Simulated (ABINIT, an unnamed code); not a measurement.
# LiBeH3 (Pm-3m): response to strain, field and displacements, part 2 of 3

Aim: elastic and dielectric response of LiBeH3 (Pm-3m).

ABINIT 10.8.3; DFT LDA, scalar-relativistic, plane waves, PseudoDojo norm-conserving pseudopotentials.

So far. Step 5 (Linear response at Γ): The acoustic modes at Γ come out as far as 0.3 cm⁻¹ from zero, where they should vanish, a small numerical error; the Born charges miss their sum rule by 0.032 e, which is fair. The relaxed cell has a = 3.121 Å (conventional setting).

The structure was built from a prototype and need not be the compound's stable phase.

**6. Zone-centre analysis**

anaddb reads the merged derivatives, imposes the acoustic sum rule and charge neutrality, and adds the LO-TO term along chosen directions. Relaxed-ion constants follow from the clamped ones, the internal strain and the force constants.

Contents of anaddb.abi:

```
ddb_filepath "gamma_DDB"
output_file "anaddb.abo"
outdata_prefix "anaddb"
asr 1
chneut 1
enunit 2
eivec 1
nph1l 1
qph1l 0.0 0.0 0.0 1.0
dieflag 3
nph2l 3
qph2l 
    1.0 0.0 0.0 0.0
    0.0 0.0 1.0 0.0
    1.0 1.0 1.0 0.0
elaflag 3
instrflag 1
```

Contents of mrgddb.in:

```
gamma_DDB
merged
2
dfpt_gammao_DS2_DDB
gso_DDB
```

Started as:

```
> mrgddb < mrgddb.in > mrgddb.log
> OMP_NUM_THREADS=1 anaddb anaddb.abi > anaddb.log
```

anaddb.abo, the main output file:

```text
[banners, grids, parts of the stress and lines that vanish by symmetry left out]
-outvars_anaddb: echo values of input variables ----------------------

 Flags :
[...]
Dielectric Tensor and Effective Charges
[...]
Effective charge tensors after
[...]
Phonon wavevector (reduced coordinates) :  0.00000  0.00000  0.00000
 Phonon energies in Hartree :
[...]
Phonon energies in meV     :
-  0.000000E+00  0.000000E+00  0.000000E+00  1.474921E+01  1.474921E+01
-  1.474921E+01  7.272628E+01  7.272628E+01  7.272628E+01  1.006223E+02
-  1.006223E+02  1.006223E+02  1.795061E+02  1.795061E+02  1.795061E+02
 Phonon frequencies in cm-1    :
-  0.000000E+00  0.000000E+00  0.000000E+00  1.189604E+02  1.189604E+02
-  1.189604E+02  5.865770E+02  5.865770E+02  5.865770E+02  8.115733E+02
-  8.115733E+02  8.115733E+02  1.447814E+03  1.447814E+03  1.447814E+03
 Phonon frequencies in Thz     :
-  0.000000E+00  0.000000E+00  0.000000E+00  3.566343E+00  3.566343E+00
-  3.566343E+00  1.758514E+01  1.758514E+01  1.758514E+01  2.433035E+01
-  2.433035E+01  2.433035E+01  4.340438E+01  4.340438E+01  4.340438E+01
 Phonon energies in Kelvin  :
-  0.000000E+00  0.000000E+00  0.000000E+00  1.711575E+02  1.711575E+02
-  1.711575E+02  8.439534E+02  8.439534E+02  8.439534E+02  1.167673E+03
-  1.167673E+03  1.167673E+03  2.083082E+03  2.083082E+03  2.083082E+03
[...]
-  1  0.00000000E+00 -1.20762871E-06  5.37658641E-03
-     0.00000000E+00  0.00000000E+00  0.00000000E+00
-  2  0.00000000E+00 -1.20762666E-06  5.37657730E-03
-     0.00000000E+00  0.00000000E+00  0.00000000E+00
-  3  0.00000000E+00 -1.20762611E-06  5.37657601E-03
-     0.00000000E+00  0.00000000E+00  0.00000000E+00
-  4  0.00000000E+00 -1.20762637E-06  5.37657482E-03
-     0.00000000E+00  0.00000000E+00  0.00000000E+00
-  5  0.00000000E+00 -1.20762611E-06  5.37657482E-03
-     0.00000000E+00  0.00000000E+00  0.00000000E+00
[...]
-  1  2.90032459E-07  5.37658640E-03  1.20762656E-06
-     0.00000000E+00  0.00000000E+00  0.00000000E+00
-  2  2.90031968E-07  5.37657729E-03  1.20762451E-06
-     0.00000000E+00  0.00000000E+00  0.00000000E+00
-  3  2.90031834E-07  5.37657481E-03  1.20762422E-06
-     0.00000000E+00  0.00000000E+00  0.00000000E+00
-  4  2.90031834E-07  5.37657600E-03  1.20762395E-06
-     0.00000000E+00  0.00000000E+00  0.00000000E+00
-  5  2.90031898E-07  5.37657481E-03  1.20762395E-06
-     0.00000000E+00  0.00000000E+00  0.00000000E+00
[...]
-  1  5.37658654E-03 -2.90023495E-07  0.00000000E+00
-     0.00000000E+00  0.00000000E+00  0.00000000E+00
-  2  5.37657743E-03 -2.90023004E-07  0.00000000E+00
-     0.00000000E+00  0.00000000E+00  0.00000000E+00
-  3  5.37657495E-03 -2.90022870E-07  0.00000000E+00
-     0.00000000E+00  0.00000000E+00  0.00000000E+00
-  4  5.37657495E-03 -2.90022934E-07  0.00000000E+00
-     0.00000000E+00  0.00000000E+00  0.00000000E+00
[...]
-  5 -2.09771157E-02  2.78472384E-07  0.00000000E+00
-     0.00000000E+00  0.00000000E+00  0.00000000E+00
[...]
-     1          0.000000    -0.000000     0.000001     0.000001
-     2          0.000000     0.000001     0.000000     0.000001
[...]
-   1     Real    0.0000E+00  0.0000E+00  0.0000E+00  0.0000E+00  0.0000E+00  0.0000E+00  0.0000E+00
[...]
-   2     Real    0.0000E+00  0.0000E+00  0.0000E+00  0.0000E+00  0.0000E+00  0.0000E+00  0.0000E+00
[...]
-   3     Real    0.0000E+00  0.0000E+00  0.0000E+00  0.0000E+00  0.0000E+00  0.0000E+00  0.0000E+00
[...]
-   4     Real    5.6317E-14  1.8970E-12  3.4161E-04  3.2686E-13  4.3861E-09  2.5457E-08  3.4161E-04
[...]
-   5     Real    6.4658E-12  3.4161E-04  1.8971E-12  4.6997E-08 -3.5023E-12 -2.5457E-08  3.4161E-04
[...]
-   6     Real    3.4161E-04  6.4659E-12  5.6227E-14 -4.6998E-08 -4.3826E-09  6.0296E-13  3.4161E-04
[...]
-   7     Real    8.2881E-14  6.5467E-12  1.6229E-03  7.3661E-13 -1.1598E-08 -1.0308E-07  1.6229E-03
[...]
-   8     Real    5.1922E-11  1.6229E-03  6.5470E-12  2.9028E-07  1.8437E-11  1.0308E-07  1.6229E-03
[...]
-   9     Real    1.6229E-03  5.1922E-11  8.2617E-14 -2.9028E-07  1.1579E-08 -2.0712E-12  1.6229E-03
[...]
-  10     Real    0.0000E+00  0.0000E+00  0.0000E+00  0.0000E+00  0.0000E+00  0.0000E+00  0.0000E+00
[...]
-  11     Real    0.0000E+00  0.0000E+00  0.0000E+00  0.0000E+00  0.0000E+00  0.0000E+00  0.0000E+00
[...]
-  12     Real    0.0000E+00  0.0000E+00  0.0000E+00  0.0000E+00  0.0000E+00  0.0000E+00  0.0000E+00
[...]
-  13     Real    0.0000E+00  0.0000E+00  9.9686E-04  0.0000E+00  0.0000E+00  0.0000E+00  9.9686E-04
[...]
-  14     Real    1.5473E-12  9.9686E-04  0.0000E+00 -3.9274E-08  0.0000E+00  0.0000E+00  9.9686E-04
[...]
-  15     Real    9.9686E-04  1.5473E-12  0.0000E+00  3.9274E-08  0.0000E+00  0.0000E+00  9.9686E-04
[...]
Phonon at Gamma, with non-analyticity in the
[...]
Phonon energies in Hartree :
[...]
Phonon energies in meV     :
[...]
Phonon frequencies in cm-1    :
[...]
Phonon frequencies in Thz     :
[...]
Phonon energies in Kelvin  :
[...]
-  3.384852E+02  8.439534E+02  8.439534E+02  1.167673E+03  1.167673E+03
-  1.167673E+03  1.401115E+03  2.083082E+03  2.083082E+03  2.410665E+03
[...]
-  1  0.00000000E+00 -2.10923056E-07 -5.37658654E-03
-     0.00000000E+00  0.00000000E+00  0.00000000E+00
-  2  0.00000000E+00 -2.10922699E-07 -5.37657743E-03
-     0.00000000E+00  0.00000000E+00  0.00000000E+00
-  3  0.00000000E+00 -2.10922602E-07 -5.37657614E-03
-     0.00000000E+00  0.00000000E+00  0.00000000E+00
-  4  0.00000000E+00 -2.10922648E-07 -5.37657495E-03
-     0.00000000E+00  0.00000000E+00  0.00000000E+00
-  5  0.00000000E+00 -2.10922601E-07 -5.37657495E-03
-     0.00000000E+00  0.00000000E+00  0.00000000E+00
[...]
Phonon at Gamma, with non-analyticity in the
[...]
Phonon energies in Hartree :
[...]
Phonon energies in meV     :
-  0.000000E+00  0.000000E+00  0.000000E+00  1.474921E+01  1.474921E+01
-  2.916840E+01  7.272628E+01  7.272628E+01  1.006223E+02  1.006223E+02
-  1.006223E+02  1.207387E+02  1.795061E+02  1.795061E+02  2.077350E+02
 Phonon frequencies in cm-1    :
-  0.000000E+00  0.000000E+00  0.000000E+00  1.189604E+02  1.189604E+02
[...]
Phonon frequencies in Thz     :
[...]
Phonon energies in Kelvin  :
[...]
Phonon at Gamma, with non-analyticity in the
[...]
Phonon energies in Hartree :
[...]
Phonon energies in meV     :
[...]
Phonon frequencies in cm-1    :
[...]
Phonon frequencies in Thz     :
[...]
Phonon energies in Kelvin  :
[...]
-  3.384852E+02  8.439534E+02  8.439534E+02  1.167673E+03  1.167673E+03
-  1.167673E+03  1.401115E+03  2.083082E+03  2.083082E+03  2.410665E+03
[...]
-  4  5.60836192E-03  1.18212718E-02 -1.62515264E-03
-     0.00000000E+00  0.00000000E+00  0.00000000E+00
-  5 -1.66443604E-02 -3.98320929E-03 -1.62515264E-03
-     0.00000000E+00  0.00000000E+00  0.00000000E+00
[...]
Direction                     Dielectric constant
[...]
Elastic Tensor (clamped ion) (unit:10^2GP):
[...]
Elastic Tensor (relaxed ion) (unit:10^2GP):
[...]
-0.0000000   0.0000000  -0.0000000  -0.0000000   1.6241431  -0.0000000
   0.0000000  -0.0000000   0.0000000  -0.0000000  -0.0000000   1.6241431
-
```

This step gave:

```
mean static dielectric constant      : 92.97
highest mode moved by the LO-TO term : 1676 cm⁻¹
```

No LO-TO term; unit eigenvectors of the mass-weighted matrix, from anaddb's displacements. The modes at Γ (shares of kinetic energy by element, %):

```tsv
mode	frequency (cm⁻¹)	symmetry	Li %	Be %	H %
1	0.0	acoustic	37	47	16
2	0.0	acoustic	37	47	16
3	0.0	acoustic	37	47	16
4	119.0	T1u	62	21	17
5	119.0	T1u	62	21	17
6	119.0	T1u	62	21	17
7	586.6	T1u	1	31	68
8	586.6	T1u	1	31	68
9	586.6	T1u	1	31	68
10	811.6	T2u	0	0	100
11	811.6	T2u	0	0	100
12	811.6	T2u	0	0	100
13	1447.8	T1u	0	1	99
14	1447.8	T1u	0	1	99
15	1447.8	T1u	0	1	99
```

Displacements in mode 5 (119.0 cm⁻¹), the largest set to 1:
```
Li1  0.00  1.00  0.00
Be2  0.00 -0.51  0.00
H3   0.00 -0.83  0.00
H4   0.00 -0.67  0.00
H5   0.00 -0.83  0.00
```

Displacements in mode 14 (1447.8 cm⁻¹), the largest set to 1:
```
Li1  0.00  0.00  0.00
Be2  0.00 -0.03  0.00
H3   0.00 -0.34  0.00
H4   0.00  1.00  0.00
H5   0.00 -0.34  0.00
```

Trace of the oscillator strength, degenerate modes summed. Infrared lines, with heights relative to the strongest:

```tsv
position (cm⁻¹)	lines merged	IR intensity, relative
119	3	21
587	3	100
812	3	0.0
1448	3	61
```

Static dielectric tensor (ions relaxed, fixed cell):

```
92.97  0.00  0.00
 0.00 92.97  0.00
 0.00  0.00 92.97
```

C, clamped ions (GPa):

```
122.3  41.1  41.1   0.0   0.0   0.0
 41.1 122.3  41.1   0.0   0.0   0.0
 41.1  41.1 122.3   0.0   0.0   0.0
  0.0   0.0   0.0  61.6   0.0   0.0
  0.0   0.0   0.0   0.0  61.6   0.0
  0.0   0.0   0.0   0.0   0.0  61.6
```

C, relaxed ions (GPa):

```
122.3  41.1  41.1   0.0   0.0   0.0
 41.1 122.3  41.1   0.0   0.0   0.0
 41.1  41.1 122.3   0.0   0.0   0.0
  0.0   0.0   0.0  61.6   0.0   0.0
  0.0   0.0   0.0   0.0  61.6   0.0
  0.0   0.0   0.0   0.0   0.0  61.6
```

The rule moves no optical mode by more than 0.1 cm⁻¹.

[end of part 2 of 3]

[Host names and launcher messages were left out of these logs when they were recorded.]

[Logs are printed without paths, hosts, clocks, repeated set-up lines and the standing remarks that a program may print on its own settings, such as how far it seeks lower states.]

[Hosts, paths, dates, database ids (printed as entryN), source tags and the programs' standing remarks are cut or masked in the printed files.]
